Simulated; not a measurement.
## BaTlI3 (cubic perovskite) (Pm-3m): G0W0 under other settings

A base run on BaTlI3 (cubic perovskite) (Pm-3m), then changed inputs.

Method: G0W0 on PBEsol, plane waves, PAW.

The structure was built from a prototype and need not be the compound's stable phase.

### 1. The starting structure

Symmetry: Pm-3m, No. 221, cubic system. The conventional cell has a = 6.572 Å, b = 6.572 Å, c = 6.572 Å, α = 90.00°, β = 90.00°, γ = 90.00°. Tl has 12 I at 4.65 Å nearest. Ba has 6 I at 3.29 Å nearest. I has 2 Ba at 3.29 Å nearest. It derives from Ba1I3Tl1. Farther neighbours and most contacts between anions are not listed.

The structure was relaxed with PBEsol. The structure type comes from a generator and need not be one that this composition takes. The runs that relaxed it are not among those shown. Spin-orbit coupling is left out unless a step names it. The default PAW set here is soft_2. Its files were made with PBE.

### 2. The base run: 2×2×2 mesh, 393 empty bands, screening to 72 eV

G0W0 replaces the xc potential by the self-energy, built once from these orbitals. Only a window of levels is corrected, while the sums run over the empty bands that the input names.

Input file input.yaml:

```yaml
crystal:
  lattice:
    - [6.5717449587, 0.0, 0.0]
    - [0.0, 6.5717449587, 0.0]
    - [0.0, 0.0, 6.5717449587]
  atoms:
    - { symbol: Tl, position: [0.0, 0.0, 0.0] }
    - { symbol: Ba, position: [0.5, 0.5, 0.5] }
    - { symbol: I, position: [0.5, 0.5, 0.0] }
    - { symbol: I, position: [0.5, 0.0, 0.5] }
    - { symbol: I, position: [0.0, 0.5, 0.5] }
kpoints:
  mp_grid: { grid: [2, 2, 2] }
hamiltonian:
  xc: pbesol
scf:
  occupations: { method: fixed }
gw:
  n_empty_bands: 393
  ecut_chi: 72
  qp_bands: [v2, c2]
  qp_kpoints: band_edges
  screening: { model: contour_deformation }
```

On the command line:

```console
$ dft run input.yaml --threads 4 --pin off --max-ram 17510MiB --backend cpu --events-out ev --progress --plain --runs-dir out
```

Numbers of over 12 decimals in the logs are rounded to 6 here.

The program printed:

```text
Engine: dft, aarch64-unknown-linux-gnu
Pseudopotentials: kind: paw
Pseudopotential: Tl, paw, valence charge 13, recommended cutoff 420 eV (normal), Tl.paw
Pseudopotential: Ba, paw, valence charge 10, recommended cutoff 420 eV (normal), Ba.paw
Pseudopotential: I, paw, valence charge 17, recommended cutoff 420 eV (normal), I.paw
Functional definition: PBEsol
  exchange = pbesol_x
  correlation = pbesol_c
Crystal: 5 atoms, lattice volume = 283.819 Å³
Basis set: ecut = 420 eV, 5497 PW (Γ)
Bands: 45, of which v1, the nominal top of the filled ones, is band 37 counted from 1 (36 counted from 0)
Symmetry: 48 space group operations
Space group: Pm-3m (ITA 221), of the structure as read, at distance tolerance 6.6e-5 Å
k-points: 4 of 8
Non-local potential: Tl, projectors of the file, l = 0: 2, l = 1: 2, l = 2: 2, l = 3: 1
Non-local potential: Ba, projectors of the file, l = 0: 3, l = 1: 2, l = 2: 2, l = 3: 2
Non-local potential: I, projectors of the file, l = 0: 2, l = 1: 2, l = 2: 2, l = 3: 2
PAW form: soft (Blöchl's): semilocal exchange-correlation on the pseudo side does not see the compensation charge
PAW frozen core: Tl, regenerated for the run's functional, and the local potential with it (the file was generated under x = pbe(κ = 0.804, μ = 0.219515), c = pbe(β = 0.066725))
PAW frozen core: Ba, regenerated for the run's functional, and the local potential with it (the file was generated under x = pbe(κ = 0.804, μ = 0.219515), c = pbe(β = 0.066725))
PAW frozen core: I, regenerated for the run's functional, and the local potential with it (the file was generated under x = pbe(κ = 0.804, μ = 0.219515), c = pbe(β = 0.066725))
PAW one-centre angular grid: Tl, 590 points (default); XC on 64 Gauss nodes
PAW one-centre angular grid: Ba, 194 points (default); XC on 64 Gauss nodes
PAW one-centre angular grid: I, 590 points (default); XC on 64 Gauss nodes
Initial density: superposition of atomic densities (neutral atoms: chi_scale 0, normalization atom), corrected by the library's trained network
Initial wavefunctions: pseudopotential atomic-orbital guess
Functional: x = pbesol(κ = 0.804, μ = 0.123457), c = pbesol(β = 0.046)
SCF iter   1: F=—  HF=-39460.263255 eV  |F-HF|=—  |Δ(HF+E_count)|=         —  Δρ=1.56e-3  dr2=1.19e-2  ethr=1.77e-3  ⟨swp⟩=4.8  Hψ=655  notcnv=0  defer=20
preconditioner: auto → Resta (q_TF=auto, 2.181 Å⁻¹)  ε∞=2.7  [insulator: Δε(μ)=2.499 eV  Ē_g=10.874 eV  n_scr=56 (ndim 8)  ℏωp=14.3 eV  f_vac=0.208  ε∞_Penn≈2.7]
SCF iter   2: F=—  HF=-39460.258182 eV  |F-HF|=—  |Δ(HF+E_count)|=   5.07e-3  Δρ=9.16e-4  dr2=4.26e-3  ethr=1.61e-5  ⟨swp⟩=3.0  Hψ=382  notcnv=0  defer=21
SCF iter   3: F=—  HF=-39460.257489 eV  |F-HF|=—  |Δ(HF+E_count)|=   6.94e-4  Δρ=4.09e-4  dr2=4.61e-4  ethr=5.75e-6  ⟨swp⟩=3.2  Hψ=346  notcnv=0  defer=20
[...]
SCF 1 converged in 7 iterations: F = -39460.257271 eV  dr2 = 2.57e-9
[...]
NSCF: frozen V_eff on 4 k-points
G₀W₀ screening: q 1/4
[... further progress lines ...]
SCF converged after 7 iterations
Free energy (F): -39460.257271 eV
Harris-Foulkes:  -39460.257271 eV  (|F-HF|=6.01e-9)
Internal energy: -39460.257271 eV  (E = F + TS)
E sigma→0 (E₀):  -39460.257271 eV
Fermi energy:    2.277357 eV
--- Per-component energies (eV) ---
  E_band       = -1441.973157
  E_kinetic    = 1066.552065
  E_local      = -8958.308063  (includes V_loc(G=0)·N_el)
  E_nonlocal   = 113.820711
  E_hartree    = 4278.940818
  E_xc         = -775.407367
  E_vxc        = -660.147450  (∫ρ·V_xc dr)
  E_paw        = -29367.556805  (= ΣΔE_a)
  E_vpaw       = -1561.772558  (= ΣTr[D̂ρ^β])
  E_aug_tail   = 0.000073  (compensation charges beyond the density's cutoff)
  E_ewald      = -5819.724827
  E_core_change = 1.426124  (= ΣΔE_core)
  E_smearing   = -0.000000  (= −TS)
  E_closure    = -0.000000  (closes the sum)
  Σ components = -39460.257271   (vs F -39460.257271, Δ=0.00e0)
--- Band table (eV) ---
  k-point 0: bands = [... 33 lower, 1.8178, 2.0754, 2.0754, 2.0754, 5.5890, 5.5890, 5.5890, 6.2081, ... 4 higher]
  k-point 1: bands = [... 33 lower, 1.6012, 1.7328, 2.0296, 2.0296, 4.6913, 5.3098, 5.3098, 6.2870, ... 4 higher]
  k-point 2: bands = [... 33 lower, 1.5355, 1.5355, 1.7567, 2.2737, 5.0014, 5.2151, 5.2151, 7.4278, ... 4 higher]
  k-point 3: bands = [... 33 lower, 0.8741, 2.2774, 2.2774, 2.2774, 5.5453, 5.5453, 5.5453, 8.0434, ... 4 higher]
--- G₀W₀: contour deformation, 6 samples at zero and on the imaginary axis and 1 off it, 8 q-points, 393 empty bands' worth ---
  eigenvalues of the whole cell's RPA ε∞ on this k-mesh (on a slab, of 1 + 4πα/V) = 3.7108, 3.7108, 3.7108; static W/v taken at q = 0 is 0.269484
  bands read: the sum over 430 bands ends inside a degenerate multiplet in 2 slots, whose members it reads at an even weight; the widest, k=0: bands 430 to 432 (counted from 1) at 1/3 each
  gw.qp_kpoints: band_edges: 4 of 4 stored k-points solved, in 1 pass; an edge of the gap read off the rows below is read off those points alone
    ik  band        ε_KS         Σx   Σc(E_QP)       V_xc       Z   E_QP_lin       E_QP  E_QP is
     0    36      2.0754   -17.6841     2.0662   -14.7110  0.7577     1.1449     1.1686  root
     0    37      2.0754   -17.6841     2.0662   -14.7110  0.7577     1.1449     1.1686  root
     0    38      5.5890    -5.6493    -3.2794    -9.7413  0.7635     6.4290     6.4016  root
     0    39      5.5890    -5.6493    -3.2794    -9.7413  0.7635     6.4290     6.4016  root
     1    36      2.0296   -17.5957     2.0991   -14.5748  0.7553     1.0824     1.1079  root
     1    37      2.0296   -17.5957     2.0991   -14.5748  0.7553     1.0824     1.1079  root
     1    38      4.6913    -4.4605    -2.9819    -8.0822  0.7945     5.3417     5.3311  root
     1    39      5.3098    -5.2606    -3.1514    -9.1753  0.7750     6.0932     6.0732  root
[...]
3    36      2.2774   -17.1958     2.0448   -14.2342  0.7524     1.3355     1.3605  root
     3    37      2.2774   -17.1958     2.0448   -14.2342  0.7524     1.3355     1.3605  root
     3    38      5.5453    -5.7356    -3.2503    -9.7851  0.7660     6.3697     6.3445  root
     3    39      5.5453    -5.7356    -3.2503    -9.7851  0.7660     6.3697     6.3445  root
```

Run time: 31 s. Hardware: 4 threads of Arm Neoverse V2, shared host; peak memory 2.2 GiB.

Numbers from this step:

| Quantity | Value |
| --- | --- |
| bands summed | 430 |
| RPA ε∞ on this mesh (eigenvalues) | 3.711, 3.711, 3.711 |
| plane waves in the screening matrix | 389 |
| q-points in the mesh | 8 |
| G0W0 gap on the mesh | 3.971 eV |
| k of the valence top | -0.5, -0.5, -0.5 |
| k of the conduction bottom | 0, 0, -0.5 |
| starting gap on the mesh | 2.414 eV |
| Z at the valence top | 0.7524 |
| Z at the conduction bottom | 0.7945 |
| least direct G0W0 gap on the computed points | 4.223 eV |

The gap on the mesh goes from 2.41 eV to 3.97 eV, a correction of +1.56 eV. Between the two edge states, bare exchange in place of the xc potential would open the gap by 6.58 eV, and correlation takes back 5.03 eV.

### 3. Variant: static remainder

This step: G0W0 on PBEsol, plane waves, norm-conserving pseudopotentials.

Changes to input.yaml since step 2:

```diff
@@ -15,2 +15,3 @@
   xc: pbesol
+  pseudopotentials: { kind: nc }
 scf:
@@ -18,4 +19,4 @@
 gw:
-  n_empty_bands: 393
-  ecut_chi: 72
+  n_empty_bands: 299
+  ecut_chi: 100
   qp_bands: [v2, c2]
@@ -23 +24,2 @@
   screening: { model: contour_deformation }
+  static_remainder: true
```

The program printed:

```text
Warning: gw takes pair_densities: pseudo, which can misplace gaps by tens of per cent, since gw.static_remainder lacks the terms of the atoms
[...]
Crystal: 5 atoms, lattice volume = 283.819 Å³
Basis set: ecut = 952.398519 eV, 18949 PW (Γ)
Bands: 27, of which v1, the nominal top of the filled ones, is band 22 counted from 1 (21 counted from 0)
[... 1 set-up line left out ...]
[...]
k-points: 4 of 8
[...]
SCF iter   1: F=—  HF=-3478.604903 eV  |F-HF|=—  |Δ(HF+E_count)|=         —  Δρ=2.06e-2  dr2=6.04e0  ethr=3.10e-3  ⟨swp⟩=6.0  Hψ=604  notcnv=0  defer=11
[...]
SCF iter   8: F=-3475.881741 eV  HF=-3475.881741 eV  |F-HF|=1.05e-8  |Δ(HF+E_count)|=   2.92e-7  Δρ=1.90e-6  dr2=1.78e-8  ethr=2.27e-10  ⟨swp⟩=16.0  Hψ=709  notcnv=0
SCF 1 converged in 8 iterations: F = -3475.881741 eV  dr2 = 1.78e-8
NSCF: frozen V_eff on 4 k-points
G₀W₀ screening: q 1/4
[... further progress lines ...]
SCF converged after 8 iterations
Free energy (F): -3475.881741 eV
[...]
Internal energy: -3475.881741 eV  (E = F + TS)
E sigma→0 (E₀):  -3475.881741 eV
Fermi energy:    1.464517 eV
[...]
--- Band table (eV) ---
  k-point 0: bands = [... 18 lower, 1.0053, 1.2664, 1.2664, 1.2664, 4.7721, 4.7721, 4.7721, 5.3957, ... 1 higher]
  k-point 1: bands = [... 18 lower, 0.7876, 0.9202, 1.2199, 1.2199, 3.8762, 4.4936, 4.4936, 5.4750, ... 1 higher]
  k-point 2: bands = [... 18 lower, 0.7229, 0.7229, 0.9476, 1.4609, 4.1857, 4.3992, 4.3992, 6.6161, ... 1 higher]
  k-point 3: bands = [... 18 lower, 0.0665, 1.4645, 1.4645, 1.4645, 4.7287, 4.7287, 4.7287, 7.2304, ... 1 higher]
[...]
static-remainder magnitude (band-truncation diagnostic): 0.3961 eV
[...]
0    21      1.2664   -14.4820     1.9154   -11.3240  0.7523    -0.0249     0.0238  root
     0    22      1.2664   -14.4820     1.9154   -11.3240  0.7523    -0.0249     0.0238  root
     0    23      4.7721    -4.7960    -2.8220    -8.1019  0.7608     5.2648     5.2560  root
     0    24      4.7721    -4.7960    -2.8220    -8.1019  0.7608     5.2648     5.2560  root
     1    21      1.2199   -14.4363     1.9502   -11.2402  0.7501    -0.0766    -0.0260  root
     1    22      1.2199   -14.4363     1.9502   -11.2402  0.7501    -0.0766    -0.0260  root
     1    23      3.8762    -3.8553    -2.6500    -6.9030  0.7924     4.2778     4.2739  root
     1    24      4.4936    -4.5414    -2.7325    -7.7379  0.7725     4.9644     4.9576  root
[...]
3    21      1.4645   -14.1225     1.9125   -10.9868  0.7471     0.1931     0.2414  root
     3    22      1.4645   -14.1225     1.9125   -10.9868  0.7471     0.1931     0.2414  root
     3    23      4.7287    -4.8226    -2.8253    -8.1180  0.7632     5.2066     5.1987  root
     3    24      4.7287    -4.8226    -2.8253    -8.1180  0.7632     5.2066     5.1987  root
```

Run time: 54 s. Hardware: 4 threads; peak memory 3.5 GiB.

Against the base:

| setting | base | variant |
| --- | --- | --- |
| files | default PAW | norm-conserving |
| empty bands | 393 | 299 |
| screening cutoff (eV) | 72 | 100 |
| static remainder | - | true |

| quantity | variant | base |
| --- | --- | --- |
| starting gap on the mesh | 2.412 | 2.414 |
| G0W0 gap on the mesh | 4.033 | 3.971 |
| least direct G0W0 gap on the computed points | 4.300 | 4.223 |
| Z at the valence top | 0.747 | 0.752 |
| Z at the conduction bottom | 0.792 | 0.795 |

### 4. Variant: guard bands

This step: G0W0 on PBEsol, plane waves, PAW.

Changes to input.yaml since step 3:

```diff
@@ -15,3 +15,2 @@
   xc: pbesol
-  pseudopotentials: { kind: nc }
 scf:
@@ -19,4 +18,4 @@
 gw:
-  n_empty_bands: 299
-  ecut_chi: 100
+  n_empty_bands: 461
+  ecut_chi: 80
   qp_bands: [v2, c2]
@@ -24,2 +23,2 @@
   screening: { model: contour_deformation }
-  static_remainder: true
+  n_guard_bands: 0
```

The program printed:

```text
[...]
Crystal: 5 atoms, lattice volume = 283.819 Å³
Basis set: ecut = 420 eV, 5497 PW (Γ)
Bands: 45, of which v1, the nominal top of the filled ones, is band 37 counted from 1 (36 counted from 0)
[... 1 set-up line left out ...]
[...]
k-points: 4 of 8
[...]
SCF iter   1: F=—  HF=-39460.263255 eV  |F-HF|=—  |Δ(HF+E_count)|=         —  Δρ=1.56e-3  dr2=1.19e-2  ethr=1.77e-3  ⟨swp⟩=4.8  Hψ=655  notcnv=0  defer=20
[...]
SCF iter   7: F=-39460.257271 eV  HF=-39460.257271 eV  |F-HF|=6.01e-9  |Δ(HF+E_count)|=   2.84e-7  Δρ=9.28e-7  dr2=2.57e-9  ethr=1.35e-10  ⟨swp⟩=14.2  Hψ=925  notcnv=0
SCF 1 converged in 7 iterations: F = -39460.257271 eV  dr2 = 2.57e-9
[...]
G₀W₀ screening: q 1/4
[... further progress lines ...]
SCF converged after 7 iterations
Free energy (F): -39460.257271 eV
[...]
Internal energy: -39460.257271 eV  (E = F + TS)
E sigma→0 (E₀):  -39460.257271 eV
Fermi energy:    2.277357 eV
[...]
--- Band table (eV) ---
  k-point 0: bands = [... 33 lower, 1.8178, 2.0754, 2.0754, 2.0754, 5.5890, 5.5890, 5.5890, 6.2081, ... 4 higher]
  k-point 1: bands = [... 33 lower, 1.6012, 1.7328, 2.0296, 2.0296, 4.6913, 5.3098, 5.3098, 6.2870, ... 4 higher]
  k-point 2: bands = [... 33 lower, 1.5355, 1.5355, 1.7567, 2.2737, 5.0014, 5.2151, 5.2151, 7.4278, ... 4 higher]
  k-point 3: bands = [... 33 lower, 0.8741, 2.2774, 2.2774, 2.2774, 5.5453, 5.5453, 5.5453, 8.0434, ... 4 higher]
[...]
0    36      2.0754   -17.6841     2.0044   -14.7110  0.7569     1.0793     1.1068  root
     0    37      2.0754   -17.6841     2.0044   -14.7110  0.7569     1.0793     1.1068  root
     0    38      5.5890    -5.6493    -3.3119    -9.7413  0.7633     6.3941     6.3691  root
     0    39      5.5890    -5.6493    -3.3119    -9.7413  0.7633     6.3941     6.3691  root
     1    36      2.0296   -17.5957     2.0382   -14.5748  0.7546     1.0176     1.0469  root
     1    37      2.0296   -17.5957     2.0382   -14.5748  0.7546     1.0176     1.0469  root
     1    38      4.6913    -4.4605    -3.0062    -8.0822  0.7944     5.3166     5.3068  root
     1    39      5.3098    -5.2606    -3.1813    -9.1753  0.7748     6.0617     6.0433  root
[...]
3    36      2.2774   -17.1958     1.9842   -14.2342  0.7517     1.2710     1.3000  root
     3    37      2.2774   -17.1958     1.9842   -14.2342  0.7517     1.2710     1.3000  root
     3    38      5.5453    -5.7356    -3.2837    -9.7851  0.7658     6.3340     6.3111  root
     3    39      5.5453    -5.7356    -3.2837    -9.7851  0.7658     6.3340     6.3111  root
```

Elapsed: 96 s, on 4 threads; peak memory 4.4 GiB.

The G0W0 gap on the mesh is 4.007 eV.

Against the base:

| setting | base | variant |
| --- | --- | --- |
| empty bands | 393 | 461 |
| screening cutoff (eV) | 72 | 80 |
| n guard bands | - | 0 |

| quantity | variant | base |
| --- | --- | --- |
| starting gap on the mesh | 2.414 | 2.414 |
| G0W0 gap on the mesh | 4.007 | 3.971 |
| least direct G0W0 gap on the computed points | 4.260 | 4.223 |
| Z at the valence top | 0.752 | 0.752 |
| Z at the conduction bottom | 0.794 | 0.795 |

### 5. Outcome

| Item | Value |
| --- | --- |
| base | 3.97 eV, 31 s |
| static remainder | 4.03 eV, 54 s |
| guard bands | 4.01 eV, 96 s |

In words: Static remainder: the gap moves by +0.06 eV (the plane-wave cutoff goes from 420 to 952.399 eV); such settings are too crude to quote. The variant differs from the base in files, empty bands, screening cutoff and static remainder together, so the change can't be laid to one of them. This option needs pseudo pair densities, which the log warns can misplace gaps. Guard bands: the gap moves by +0.04 eV and the time by a factor of 3.2. The variant differs from the base in empty bands, screening cutoff and n guard bands together, so the change can't be laid to one of them. All runs here use a coarse mesh and modest cutoffs; they test settings and are not final values. The 2×2×2 mesh is coarse for this cell (its supercell is 13 Å along the shortest edge). The RPA ε∞ on it, from the PBEsol start, is 3.71; such meshes misread the long-range screening, most where the gap is narrow. Where an edge is built on 6p states of lead, bismuth or thallium, scalar-relativistic gaps usually stand too wide, by a few tenths to over one eV. This is the ideal cubic cell; many perovskites, halides above all, are cubic only on average, and local tilts or off-centring can widen the gap. The many-body steps are scalar-relativistic: spin-orbit coupling is not in them.

[Paths, hosts, dates, memory and timing lines, banners, echoed tables and standing remarks are left out of the program output.]

[Logs are printed without paths, hosts, clocks, repeated set-up lines and the standing remarks that a program may print on its own settings, such as how far it seeks lower states.]

[Runs of the session that timed out or met a known fault of the program may be left out.]

[Cells called generated may have been cut or substituted from an entry of the Crystallography Open Database or the Materials Project.]

[Hosts, paths, dates, database ids (printed as entryN), source tags and the programs' standing remarks are cut or masked in the printed files.]
